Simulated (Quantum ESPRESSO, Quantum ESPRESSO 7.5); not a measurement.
**Ga2S2, 1 layer, stepped through biaxial strain**

Wanted: a table for Ga2S2, 1 layer against biaxial strain, and what can be fitted to it.

Method: plane-wave DFT, PBE, GBRV ultrasoft pseudopotentials, in Quantum ESPRESSO 7.5.

### 1. The starting structure

The cell holds 4 atoms: 2 S and 2 Ga. Its edges and angles: a = 3.588 Å, b = 3.588 Å, c = 19.439 Å, α = 90.0°, β = 90.0°, γ = 120.0°. It derives from Ga2S2. Vacuum lies along c.

Set-up: Cell and atoms are first relaxed; each strained cell is then held and the atoms relax in it. A periodic run with 15 Å of vacuum in the starting cell gives the vacuum levels, and bands follow along a path.

Members -2, -1, 0, 1 and 2 took the same steps and show in the table alone.

### 2. Variable-cell relaxation of the reference

What the set-up leaves free in this member is relaxed.

Input file ref.relax.in:

```
&control
  prefix = 'ref.relax'
  outdir = './out'
  pseudo_dir = './pseudo'
  nstep = 80
  forc_conv_thr = 0.0004
  calculation = 'vc-relax'
  etot_conv_thr = 1e-06
/
&system
  ibrav = 0
  nat = 4
  ntyp = 2
  ecutwfc = 50
  ecutrho = 250
  occupations = 'smearing'
  smearing = 'fd'
  degauss = 0.004
/
&electrons
  conv_thr = 1e-09
  mixing_beta = 0.4
  electron_maxstep = 120
  mixing_mode = 'plain'
/
&ions
/
&cell
  cell_dofree = '2Dxy'
  press_conv_thr = 0.3
/
ATOMIC_SPECIES
  S   32.0600  s_pbe_v1.4.uspp.F.UPF
  Ga  69.7230  ga_pbe_v1.4.uspp.F.UPF
CELL_PARAMETERS angstrom
  3.58800000000000 0.00000000000000 0.00000000000000
  -1.79400000000000 3.10729914877857 0.00000000000000
  0.00000000000000 0.00000000000000 19.43875161038084
ATOMIC_POSITIONS crystal
  S   0.333333333300 0.666666666700 0.385827246025
  Ga  0.000000000000 0.000000000000 0.437238767980
  Ga  0.000000000000 0.000000000000 0.562761232020
  S   0.333333333300 0.666666666700 0.614172753975
K_POINTS automatic
  12 12 1 0 0 0
```

Run with:

```bash
$ OMP_NUM_THREADS=1 mpirun -n 4 pw.x -nk 4 -in ref.relax.in > ref.relax.out
```

What it wrote:

```text
Program PWSCF v.7.5 starts
[citation notice left out]

     Parallel version (MPI & OpenMP), running on       4 processor cores
     Number of MPI processes:                 4
     Threads/MPI process:                     1

     MPI processes distributed on     1 nodes
[...]
Current dimensions of program PWSCF are:
     Max number of different atomic species (ntypx) = 10
     Max number of k-points (npk) =  40000
     Max angular momentum in pseudopotentials (lmaxx) =  4
     Message from routine setup:
     using ibrav=0 with symmetry is DISCOURAGED, use correct ibrav instead

     K-points division:     npool     =       4
     Subspace diagonalization in iterative solution of the eigenvalue problem:
     a serial algorithm will be used

     G-vector sticks info
     --------------------
     sticks:   dense  smooth     PW     G-vecs:    dense   smooth      PW
     Sum         793     637    187                97385    69909   11219

     Using Slab Decomposition

     bravais-lattice index     =            0
     lattice parameter (alat)  =       6.7803  a.u.
     unit-cell volume          =    1462.5155 (a.u.)^3
     number of atoms/cell      =            4
     number of atomic types    =            2
     number of electrons       =        50.00
     number of Kohn-Sham states=           30
     kinetic-energy cutoff     =      50.0000  Ry
     charge density cutoff     =     250.0000  Ry
     scf convergence threshold =      1.0E-09
     mixing beta               =       0.4000
     number of iterations used =            8  plain     mixing
     energy convergence thresh.=      1.0E-06
     force convergence thresh. =      4.0E-04
     press convergence thresh. =      3.0E-01
     Exchange-correlation=  SLA  PW   PBX  PBC
                           (   1   4   3   4   0   0   0)
     nstep                     =           80

     celldm(1)=   6.780337  celldm(2)=   0.000000  celldm(3)=   0.000000
     celldm(4)=   0.000000  celldm(5)=   0.000000  celldm(6)=   0.000000

     crystal axes: (cart. coord. in units of alat)
               a(1) = (   1.000000   0.000000   0.000000 )
               a(2) = (  -0.500000   0.866025   0.000000 )
               a(3) = (   0.000000   0.000000   5.417712 )

     reciprocal axes: (cart. coord. in units 2 pi/alat)
               b(1) = (  1.000000  0.577350 -0.000000 )
               b(2) = (  0.000000  1.154701  0.000000 )
               b(3) = (  0.000000 -0.000000  0.184580 )

     PseudoPot. # 1 for S  read from file:
     ./pseudo/s_pbe_v1.4.uspp.F.UPF
     Pseudo is Ultrasoft + core correction, Zval =  6.0
     Generated by new atomic code, or converted to UPF format
     Using radial grid of  907 points,  6 beta functions with:
                l(1) =   0
                l(2) =   0
                l(3) =   1
                l(4) =   1
                l(5) =   2
                l(6) =   2
     Q(r) pseudized with  8 coefficients,  rinner =    1.300   1.300   1.300
                                                       1.300   1.300

     PseudoPot. # 2 for Ga read from file:
     ./pseudo/ga_pbe_v1.4.uspp.F.UPF
     Pseudo is Ultrasoft + core correction, Zval = 19.0
     Generated by new atomic code, or converted to UPF format
     Using radial grid of  871 points,  6 beta functions with:
                l(1) =   0
                l(2) =   0
                l(3) =   1
                l(4) =   1
                l(5) =   2
                l(6) =   2
     Q(r) pseudized with  8 coefficients,  rinner =    1.250   1.250   1.250
                                                       1.250   1.250

     atomic species   valence    mass     pseudopotential
     S                 6.00    32.06000     S ( 1.00)
     Ga               19.00    69.72300     Ga( 1.00)

     12 Sym. Ops. (no inversion) found

   Cartesian axes

     site n.     atom                  positions (alat units)
         1        S      tau(   1) = (  -0.0000000   0.5773503   2.0903010  )
         2        Ga     tau(   2) = (   0.0000000   0.0000000   2.3688338  )
         3        Ga     tau(   3) = (   0.0000000   0.0000000   3.0488784  )
         4        S      tau(   4) = (  -0.0000000   0.5773503   3.3274113  )

     number of k points=    19  Fermi-Dirac smearing, width (Ry)=  0.0040
                       cart. coord. in units 2pi/alat
        k(    1) = (   0.0000000   0.0000000   0.0000000), wk =   0.0138889
        k(    2) = (   0.0000000   0.0962250   0.0000000), wk =   0.0833333
        k(    3) = (   0.0000000   0.1924501   0.0000000), wk =   0.0833333
        k(    4) = (   0.0000000   0.2886751   0.0000000), wk =   0.0833333
        k(    5) = (   0.0000000   0.3849002   0.0000000), wk =   0.0833333
        k(    6) = (   0.0000000   0.4811252   0.0000000), wk =   0.0833333
        k(    7) = (   0.0000000  -0.5773503   0.0000000), wk =   0.0416667
        k(    8) = (   0.0833333   0.1443376   0.0000000), wk =   0.0833333
        k(    9) = (   0.0833333   0.2405626   0.0000000), wk =   0.1666667
        k(   10) = (   0.0833333   0.3367877   0.0000000), wk =   0.1666667
[...]
k(   19) = (   0.3333333   0.5773503   0.0000000), wk =   0.0277778

     Dense  grid:    97385 G-vectors     FFT dimensions: (  36,  36, 192)

     Smooth grid:    69909 G-vectors     FFT dimensions: (  32,  32, 180)

     Estimated max dynamical RAM per process >     174.22 MB

     Estimated total dynamical RAM >     625.57 MB

     Initial potential from superposition of free atoms

     starting charge      47.9999, renormalised to      50.0000

     negative rho (up, down):  1.530E-04 0.000E+00
     Starting wfcs are   32 randomized atomic wfcs

     total cpu time spent up to now is        1.9 secs

     per-process dynamical memory:    87.6 Mb

     Self-consistent Calculation

     iteration #  1     ecut=    50.00 Ry     beta= 0.40
     Davidson diagonalization with overlap
     ethr =  1.00E-02,  avg # of iterations =  4.4

     negative rho (up, down):  6.651E-05 0.000E+00

     total cpu time spent up to now is        4.7 secs

     total energy              =    -875.88740972 Ry
     estimated scf accuracy    <       9.07214916 Ry

     iteration #  2     ecut=    50.00 Ry     beta= 0.40
[...]
negative rho (up, down):  7.383E-05 0.000E+00

[...]
total energy              =    -878.87927018 Ry
     estimated scf accuracy    <       1.10035046 Ry

     iteration #  3     ecut=    50.00 Ry     beta= 0.40
[...]
negative rho (up, down):  1.148E-04 0.000E+00

[...]
enthalpy           new  =    -879.0738710077 Ry

     CASE: enthalpy          _new < enthalpy          _old

     new trust radius        =       0.0400266602 bohr
     new conv_thr            =       0.0000000003 Ry

     new unit-cell volume =   1491.51601 a.u.^3 (   221.01987 Ang^3 )
     density =      1.52941 g/cm^3

CELL_PARAMETERS (angstrom)
   3.623398985   0.000000000   0.000000000
  -1.811699492   3.137955569   0.000000000
   0.000000000   0.000000000  19.438751610

ATOMIC_POSITIONS (crystal)
S                0.3333333333        0.6666666667        0.3826640755
Ga              -0.0000000000        0.0000000000        0.4381044399
Ga               0.0000000000        0.0000000000        0.5618955601
S                0.3333333333        0.6666666667        0.6173359245

[...]
NEW-OLD atomic charge density approx. for the potential
     New effective cutoffs (rho, wfc):  248.75   49.98

     negative rho (up, down):  9.091E-05 0.000E+00

     total cpu time spent up to now is       87.0 secs

     per-process dynamical memory:    97.3 Mb

[...]
!    total energy              =    -879.07485741 Ry
[...]
Total force =     0.020983     Total SCF correction =     0.000024
[...]
number of bfgs steps    =   3
[...]
new trust radius        =       0.0337451382 bohr
[...]
!    total energy              =    -879.07548812 Ry
[...]
Total force =     0.017027     Total SCF correction =     0.000053
[...]
number of bfgs steps    =   4
[...]
new trust radius        =       0.0252689409 bohr
[...]
!    total energy              =    -879.07584789 Ry
[...]
Total force =     0.007612     Total SCF correction =     0.000033
[...]
number of bfgs steps    =   5
[...]
new trust radius        =       0.0123295515 bohr
[...]
!    total energy              =    -879.07592822 Ry
[...]
Total force =     0.001385     Total SCF correction =     0.000082
[...]
number of bfgs steps    =   6
[...]
new trust radius        =       0.0037590559 bohr
[...]
!    total energy              =    -879.07594586 Ry
[...]
Total force =     0.001785     Total SCF correction =     0.000002
[...]
number of bfgs steps    =   7
[...]
new trust radius        =       0.0067175490 bohr
[...]
Self-consistent Calculation

     iteration #  1     ecut=    50.00 Ry     beta= 0.40
     Davidson diagonalization with overlap
     ethr =  1.00E-06,  avg # of iterations =  3.0

     Threshold (ethr) on eigenvalues was too large:
     Diagonalizing with lowered threshold

     Davidson diagonalization with overlap
     ethr =  4.85E-09,  avg # of iterations =  6.9

     negative rho (up, down):  4.783E-05 0.000E+00

     total cpu time spent up to now is      221.9 secs

     total energy              =    -879.07596430 Ry
     estimated scf accuracy    <       0.00000271 Ry

[...]
iteration #  8     ecut=    50.00 Ry     beta= 0.40
[...]
negative rho (up, down):  5.169E-05 0.000E+00

[...]
End of self-consistent calculation

          k = 0.0000 0.0000 0.0000 (  8789 PWs)   bands (ev):

   -94.9896 -94.9896 -94.9888 -94.9888 -94.9520 -94.9386 -15.5857 -15.4551
   -15.4551 -15.4003 -15.4003 -15.3767 -15.3767 -15.3153 -15.2360 -15.2360
   -14.6298 -14.3377  -7.2743  -4.6072  -2.2953  -2.2953  -2.1990  -2.1990
    -1.4487   0.9894   2.0804   3.8813   3.8813   4.3549

          k =-0.0000 0.0951 0.0000 (  8759 PWs)   bands (ev):

   -94.9896 -94.9896 -94.9887 -94.9887 -94.9520 -94.9387 -15.5899 -15.4739
   -15.4531 -15.4426 -15.3963 -15.3785 -15.3749 -15.2932 -15.2365 -15.2265
   -14.5380 -14.2603  -7.2288  -4.6095  -2.7849  -2.6608  -2.4027  -2.2942
    -1.3787   1.3893   2.4538   3.5540   4.0147   4.4976

          k =-0.0000 0.1901 0.0000 (  8765 PWs)   bands (ev):

   -94.9897 -94.9896 -94.9887 -94.9887 -94.9520 -94.9387 -15.6092 -15.5089
   -15.5033 -15.4486 -15.3852 -15.3836 -15.3688 -15.2811 -15.2377 -15.1981
   -14.2890 -14.0414  -7.1288  -4.7672  -3.7126  -3.4075  -2.6718  -2.5351
    -1.3471   1.9527   2.4181   3.7224   4.3013   4.3375

          k =-0.0000 0.2852 0.0000 (  8757 PWs)   bands (ev):

   -94.9897 -94.9897 -94.9887 -94.9887 -94.9520 -94.9387 -15.6460 -15.5673
   -15.5149 -15.4446 -15.3904 -15.3702 -15.3582 -15.2823 -15.2393 -15.1676
   -13.9305 -13.7171  -7.1218  -5.4520  -4.4970  -3.6167  -2.9953  -2.8284
    -1.4591   1.7856   2.0077   4.0907   4.1418   4.5145

          k =-0.0000 0.3802 0.0000 (  8745 PWs)   bands (ev):

   -94.9897 -94.9896 -94.9887 -94.9886 -94.9520 -94.9387 -15.6831 -15.6111
   -15.5153 -15.4427 -15.3972 -15.3552 -15.3454 -15.2864 -15.2408 -15.1439
   -13.5233 -13.3475  -7.4262  -6.3347  -4.7458  -3.4585  -3.2818  -3.0906
    -1.7928   1.3550   1.7114   3.7726   3.8480   4.5633

          k =-0.0000 0.4753 0.0000 (  8720 PWs)   bands (ev):

   -94.9897 -94.9896 -94.9887 -94.9885 -94.9520 -94.9387 -15.7083 -15.6378
   -15.5133 -15.4423 -15.4021 -15.3442 -15.3349 -15.2899 -15.2417 -15.1291
   -13.1706 -13.0320  -7.8852  -7.0097  -4.5396  -3.4737  -3.2672  -3.2605
    -2.2665   1.1711   1.4202   3.4002   3.5729   4.5312

[...]
the Fermi energy is    -0.0937 ev

!    total energy              =    -879.07596519 Ry
     estimated scf accuracy    <          1.3E-12 Ry
     smearing contrib. (-TS)   =      -0.00000000 Ry
     internal energy E=F+TS    =    -879.07596519 Ry

     The total energy is F=E-TS. E is the sum of the following terms:
     one-electron contribution =   -3149.52463890 Ry
     hartree contribution      =    1577.12550546 Ry
     xc contribution           =    -113.95150493 Ry
     ewald contribution        =     807.27467318 Ry

     convergence has been achieved in   8 iterations

     negative rho (up, down):  5.169E-05 0.000E+00

     Forces acting on atoms (cartesian axes, Ry/au):

     atom    1 type  1   force =     0.00000000    0.00000000   -0.00158216
     atom    2 type  2   force =     0.00000000   -0.00000000    0.00159624
     atom    3 type  2   force =     0.00000000   -0.00000000   -0.00159624
     atom    4 type  1   force =     0.00000000    0.00000000    0.00158216

     Total force =     0.003178     Total SCF correction =     0.000002

     Computing stress (Cartesian axis) and pressure

     negative rho (up, down):  5.169E-05 0.000E+00
          total   stress  (Ry/bohr**3)                   (kbar)     P=       -0.53
  -0.00000512  -0.00000000  -0.00000000           -0.75       -0.00       -0.00
  -0.00000000  -0.00000512  -0.00000000           -0.00       -0.75       -0.00
  -0.00000000   0.00000000  -0.00000066           -0.00        0.00       -0.10

     Energy error            =      1.9E-05 Ry
     Gradient error          =      1.6E-03 Ry/Bohr
     Cell gradient error     =      7.5E-01 kbar

     number of scf cycles    =   9
     number of bfgs steps    =   8

     enthalpy           old  =    -879.0759458594 Ry
     enthalpy           new  =    -879.0759651884 Ry

     CASE: enthalpy          _new < enthalpy          _old

     new trust radius        =       0.0097806014 bohr
     new conv_thr            =            4.0E-11 Ry

     new unit-cell volume =   1494.97595 a.u.^3 (   221.53258 Ang^3 )
     density =      1.52587 g/cm^3

CELL_PARAMETERS (angstrom)
   3.627599235   0.000000000   0.000000000
  -1.813799617   3.141593092   0.000000000
   0.000000000   0.000000000  19.438751610

ATOMIC_POSITIONS (crystal)
S                0.3333333333        0.6666666667        0.3807754976
Ga              -0.0000000000       -0.0000000000
```

Elapsed: 6.5 min, on 4 MPI ranks of Arm Neoverse V1, shared host; peak memory 0.77 GiB.

Step by step:

```
step  energy less that of the first step (eV)  largest force (eV/Å)  volume (Å³)
   1                                   0.0000                0.9326       216.72
   2                                  -0.0534                0.5980       218.09
   3                                  -0.0799                0.3086       219.58
   4                                  -0.0933                0.3679       221.02
   5                                  -0.1019                0.3095       222.16
   6                                  -0.1068                0.1369       222.76
   7                                  -0.1079                0.0227       222.69
   8                                  -0.1082                0.0281       222.48
   9                                  -0.1084                0.0410       222.09
  10                                  -0.1087                0.0484       221.53
  11                                  -0.1090                0.0283       221.06
  12                                  -0.1090                0.0063       220.99
  13                                  -0.1090                0.0007       221.05
  14                                  -0.1110                0.0004       221.05
```

```
cell as run  before  after  change
      a (Å)   3.588  3.624  +1.0 %
      b (Å)   3.588  3.624  +1.0 %
```

The atoms that moved most (Å, along periodic axes as changes of fractional coordinates times the final cell, across vacuum about the mean position):

```
atom     dx     dy      dz  length
  S1  0.000  0.000  -0.104   0.104
  S4  0.000  0.000   0.104   0.104
 Ga3  0.000  0.000   0.016   0.016
 Ga2  0.000  0.000  -0.016   0.016
```

The relaxed structure:

```xyz
4
Lattice="3.6236 0.0000 0.0000 -1.8118 3.1382 0.0000 0.0000 0.0000 19.4388" Properties=species:S:1:pos:R:3
S     0.0000    2.0921    7.3962
Ga    0.0000    0.0000    8.4836
Ga    0.0000    0.0000   10.9552
S     0.0000    2.0921   12.0426
```

 The last row is no step: it is a fresh SCF in the final cell with a new plane-wave basis, -2 meV from the row before.

This step gave:

| Property | Result |
| --- | --- |
| free energy | -11960.4404 eV |
| Fermi energy | -0.0424 eV |

(Part 1 of 8 ends here.)

[Logs are printed without paths, hosts, clocks, repeated set-up lines and the standing remarks that a program may print on its own settings, such as how far it seeks lower states.]

[Hosts, paths, dates, database ids (printed as entryN), source tags and the programs' standing remarks are cut or masked in the printed files.]

[Maps of the electrostatic potential energy from the unnamed code leave out the sawtooth potential of an applied field or a dipole correction, so their vacuum need not be flat; planar profiles and work functions include it.]
